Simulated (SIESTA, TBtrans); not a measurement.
# Transport through 9 atomic layers of GaAs(001), As-terminated, between Pt(100) leads (relaxed at zero bias, lead layers held), part 2 of 2

A study of how the conductance of 9 atomic layers of GaAs(001), As-terminated, between Pt(100) leads (relaxed at zero bias, lead layers held) changes with the level of theory. The current runs along the third cell vector; the first and last atoms are layers of the leads.

SIESTA 5.4.2 and TBtrans 5.4.2; PBE, numerical atomic orbitals (DZP), PseudoDojo norm-conserving files converted to PSML; other levels are named step by step (the session's first sound run).

So far, conductance (G₀): step 5 (transmission at zero bias, case PBE, DZP, periodic) 0.138. Also open channels of the lead: step 5 4.12.

**6. Self-consistent junction, 0 V, case basis SZP**

This step: PBE, numerical atomic orbitals (SZP), PseudoDojo norm-conserving files converted to PSML; periodic run of the junction (SIESTA 5.4.2).

Changed here: basis SZP. A smaller basis is cheaper as a rule and a larger one more complete; the conductance shows what that is worth. The electrode was run again at this level first.

Input file DEV.fdf:

```
SystemLabel DEV
NumberOfAtoms 35
NumberOfSpecies 3
%block ChemicalSpeciesLabel
  1 78 Pt
  2 33 As
  3 31 Ga
%endblock ChemicalSpeciesLabel
LatticeConstant 1.0 Ang
%block LatticeVectors
  3.970000 0.000000 0.000000
  0.000000 3.970000 0.000000
  0.000000 0.000000 39.014639
%endblock LatticeVectors
AtomicCoordinatesFormat Ang
%block AtomicCoordinatesAndAtomicSpecies
  0.000000 0.000000 0.992500 1
  1.985000 1.985000 0.992500 1
  1.985000 0.000000 2.977500 1
  0.000000 1.985000 2.977500 1
  0.000000 0.000000 4.962500 1
  1.985000 1.985000 4.962500 1
  1.985000 0.000000 6.947500 1
  0.000000 1.985000 6.947500 1
  -0.000000 0.000000 8.940041 1
  1.985000 1.985000 8.885755 1
  1.985000 -0.000000 10.829279 1
  -0.000000 1.985000 11.002352 1
  0.000000 0.000000 12.544184 2
  1.985000 0.000000 14.147273 3
  1.985000 1.985000 15.600340 2
  -0.000000 1.985000 17.067441 3
  -0.000000 0.000000 18.516534 2
  1.985000 -0.000000 19.964442 3
  1.985000 1.985000 21.432010 2
  0.000000 1.985000 22.881797 3
  0.000000 0.000000 24.484463 2
  1.985000 0.000000 26.025905 1
  0.000000 1.985000 26.202153 1
  0.000000 0.000000 28.093948 1
  1.985000 1.985000 28.153772 1
  1.985000 0.000000 30.111305 1
  0.000000 1.985000 30.086099 1
  0.000000 0.000000 32.067139 1
  1.985000 1.985000 32.067139 1
  1.985000 0.000000 34.052139 1
  0.000000 1.985000 34.052139 1
  0.000000 0.000000 36.037139 1
  1.985000 1.985000 36.037139 1
  1.985000 0.000000 38.022139 1
  0.000000 1.985000 38.022139 1
%endblock AtomicCoordinatesAndAtomicSpecies
XC.Functional GGA
XC.Authors PBE
PAO.BasisSize SZP
PAO.EnergyShift 0.01 Ry
PAO.SplitNorm 0.15
Mesh.Cutoff 300 Ry
ElectronicTemperature 300 K
Spin non-polarized
MaxSCFIterations 200
SCF.MustConverge true
SCF.DM.Tolerance 0.0001
SCF.H.Tolerance 0.001 eV
SCF.Mixer.Method Pulay
SCF.Mixer.Weight 0.05
SCF.Mixer.History 10
WriteMullikenPop 1
%block kgrid.MonkhorstPack
  8 0 0 0.0
  0 8 0 0.0
  0 0 2 0.0
%endblock kgrid.MonkhorstPack
%block TS.Elecs
  Left
  Right
%endblock TS.Elecs
%block TS.Elec.Left
  HS ELEC.TSHS
  DM-init bulk
  chemical-potential Left
  semi-inf-direction -A3
  electrode-position 1
  bulk true
  Eta 0.0001 eV
  Out-of-core true
  tbt.Out-of-core false
%endblock TS.Elec.Left
%block TS.Elec.Right
  HS ELEC.TSHS
  DM-init bulk
  chemical-potential Right
  semi-inf-direction +A3
  electrode-position end -1
  bulk true
  Eta 0.0001 eV
  Out-of-core true
  tbt.Out-of-core false
%endblock TS.Elec.Right
%block TS.ChemPots
  Left
  Right
%endblock TS.ChemPots
%block TS.ChemPot.Left
  mu V/2
  contour.eq
    begin
      C-Left
      T-Left
    end
%endblock TS.ChemPot.Left
%block TS.Contour.C-Left
  part circle
  from -120.0 eV + V/2 to -10 kT + V/2
  points 40
  method g-legendre
%endblock TS.Contour.C-Left
%block TS.Contour.T-Left
  part tail
  from prev to inf
  points 10
  method g-fermi
%endblock TS.Contour.T-Left
%block TS.ChemPot.Right
  mu -V/2
  contour.eq
    begin
      C-Right
      T-Right
    end
%endblock TS.ChemPot.Right
%block TS.Contour.C-Right
  part circle
  from -120.0 eV - V/2 to -10 kT - V/2
  points 40
  method g-legendre
%endblock TS.Contour.C-Right
%block TS.Contour.T-Right
  part tail
  from prev to inf
  points 10
  method g-fermi
%endblock TS.Contour.T-Right
TS.Elecs.Neglect.Principal true
TS.Contours.Eq.Pole 2.5 eV
%block TS.Contours.nEq
  neq
%endblock TS.Contours.nEq
%block TS.Contour.nEq.neq
  part line
  from -|V|/2 - 5 kT to |V|/2 + 5 kT
  delta 0.02 eV
  method mid-rule
%endblock TS.Contour.nEq.neq
Diag.ParallelOverK true
SaveElectrostaticPotential true
DM.UseSaveDM true
SolutionMethod diagon
TS.HS.Save true
```

The run is started by

```console
$ OMP_NUM_THREADS=1 mpirun -n 4 siesta DEV.fdf > szp.scf0.out
```

Elapsed: 6.5 min, on 4 MPI ranks of Arm Neoverse V1, shared host; peak memory 1.4 GiB.

Numbers from this step:

- free energy: -115104.8855 eV
- Fermi energy: -2.633 eV
- orbitals: 464
- lead step: -0.008047 eV

Counted from each run's Fermi level, the end layer's on-site energies lie 0.0080 eV from those of the bulk electrode, a small step on average. The largest force on an atom between the electrode layers is 0.35 eV/Å.

**7. Transmission at zero bias, case basis SZP**

This step: PBE, numerical atomic orbitals (SZP), PseudoDojo norm-conserving files converted to PSML; Hamiltonian of the periodic cell between leads' self-energies (TBtrans 5.4.2).

Input file TBT.fdf:

```
TS.Voltage 0 eV
TBT.HS DEV.TSHS
%block TBT.k
  14 0 0 0.0
  0 14 0 0.0
  0 0 1 0.0
%endblock TBT.k
%block TBT.Contour.line
  from -1.02 eV to 1.02 eV
  delta 0.04 eV
  method mid-rule
%endblock TBT.Contour.line
TBT.T.Bulk true
TBT.DOS.Gf true
TBT.T.Eig 0
TBT.Elecs.Eta 0.0001 eV
%include DEV.fdf
```

The run is started by

```console
$ OMP_NUM_THREADS=1 mpirun -n 4 tbtrans TBT.fdf > szp.tbt0.out
```

Elapsed: 2.9 min, on 4 MPI ranks; peak memory 0.21 GiB.

Numbers from this step:

```yaml
transmission_at_the_fermi_level: 0.1286
open_channels_of_the_lead: 4.175
conductance: 0.1358 G₀
conductance_per_area: 6.67e13 S/m²
```

One spin. Table of transmission by energy, zero at the Fermi level:

energy (eV), transmission and a bar from the least value:
```
   -1.000      0.094 #####
   -0.920      0.079 ##
   -0.880      0.074 #
   -0.800      0.067 
   -0.720      0.070 
   -0.640      0.085 ###
   -0.600      0.088 ####
   -0.520      0.090 ####
   -0.440      0.109 #######
   -0.360      0.106 #######
   -0.320      0.125 ##########
   -0.240      0.127 ###########
   -0.160      0.134 ############
   -0.120      0.134 ############
   -0.040      0.168 ##################
    0.000      0.129 ###########
    0.040      0.120 #########
    0.120      0.146 ##############
    0.160      0.162 #################
    0.240      0.139 #############
    0.320      0.152 ###############
    0.360      0.115 #########
    0.440      0.108 #######
    0.520      0.112 ########
    0.600      0.123 ##########
    0.640      0.129 ###########
    0.720      0.135 ############
    0.800      0.159 ################
    0.880      0.184 #####################
    0.920      0.186 #####################
    1.000      0.234 ##############################
```

The conductance is 0.136 G0, 1.9 % under that of the case PBE, DZP, periodic. Per area that is a resistance of 0.0150 Ω µm².

**8. Levels compared**

This step: transmission of one junction over levels of basis, functional and code, with cost (SIESTA post-processed).

The levels are set side by side. They share one geometry, unless a row names other leads, so they differ by the settings that each row names.

Times from shared hosts. Ladder, by row:

| level | program | T at E_F, sum over listed spins | conductance (G0) | r.m.s. of T(E) from the first row | core-minutes, all zero-bias steps |
| --- | --- | --- | --- | --- | --- |
| PBE, DZP, periodic | TBtrans | 0.1294 | 0.1383 | 0 | 97.09 |
| basis SZP | TBtrans | 0.1286 | 0.1358 | 0.01088 | 38.4 |

1e-10 stands for smaller values and for energies where a level's lead has no channel. Transmission against energy, zero at the Fermi level:

| energy (eV) | PBE, DZP, periodic | basis SZP |
| --- | --- | --- |
| -1.000 | 0.0979 | 0.0940 |
| -0.920 | 0.0807 | 0.0786 |
| -0.800 | 0.0685 | 0.0674 |
| -0.720 | 0.0706 | 0.0700 |
| -0.600 | 0.0890 | 0.0878 |
| -0.520 | 0.0875 | 0.0904 |
| -0.440 | 0.110 | 0.109 |
| -0.320 | 0.128 | 0.125 |
| -0.240 | 0.127 | 0.127 |
| -0.160 | 0.135 | 0.134 |
| -0.040 | 0.168 | 0.168 |
| 0.000 | 0.129 | 0.129 |
| 0.040 | 0.127 | 0.120 |
| 0.160 | 0.166 | 0.162 |
| 0.240 | 0.149 | 0.139 |
| 0.320 | 0.167 | 0.152 |
| 0.440 | 0.120 | 0.108 |
| 0.520 | 0.125 | 0.112 |
| 0.600 | 0.139 | 0.123 |
| 0.720 | 0.147 | 0.135 |
| 0.800 | 0.182 | 0.159 |
| 0.920 | 0.207 | 0.186 |
| 1.000 | 0.260 | 0.234 |

**9. Summary of results**

| Item | Value |
| --- | --- |
| conductance, PBE, DZP, periodic | 0.138 G₀ |
| conductance, basis SZP | 0.136 G₀ |
| largest force component left on a free atom in the relaxation shown, at its settings | 0.0883 eV/Å |

**Reading.** The conductance is 0.138 G0 by PBE, DZP, periodic and spans 0.136 (basis SZP) to 0.138 G0 (PBE, DZP, periodic) over the 2 levels of the ladder counted here; side tests aren't counted. So the choice hardly matters here. In the case PBE, DZP, periodic the junction passes 3.4 % of what the lead's channels allow. Among rungs that give a conductance the cost spans 38 to 97 core-minutes on shared hosts, where costs within about 30 % count as alike and the number of cycles enters too; among the ladder's rungs the cheapest within 10 % of the conductance by PBE, DZP, periodic is basis SZP, a match at the Fermi level that need not hold over the whole curve. In the case basis SZP T(E) doesn't run one way near the Fermi level; it lies from 0.12 to 0.17 within 0.08 eV. The transverse mesh and the energy step were not refined, so the conductance is not shown to be converged. The barrier is strained to the lead's lattice, with one termination and registry; semilocal functionals give it too small a gap. Spin-orbit coupling is left out. Of the session's 8 records, 1 is not shown: repeated electrode runs and relaxations, cycles of the same form as earlier ones, some side tests of settings, or summaries that rest on unsound runs.

[Logs are printed without paths, hosts, clocks, repeated set-up lines and the standing remarks that a program may print on its own settings, such as how far it seeks lower states.]

[Hosts, paths, dates, database ids (printed as entryN), source tags and the programs' standing remarks are cut or masked in the printed files.]
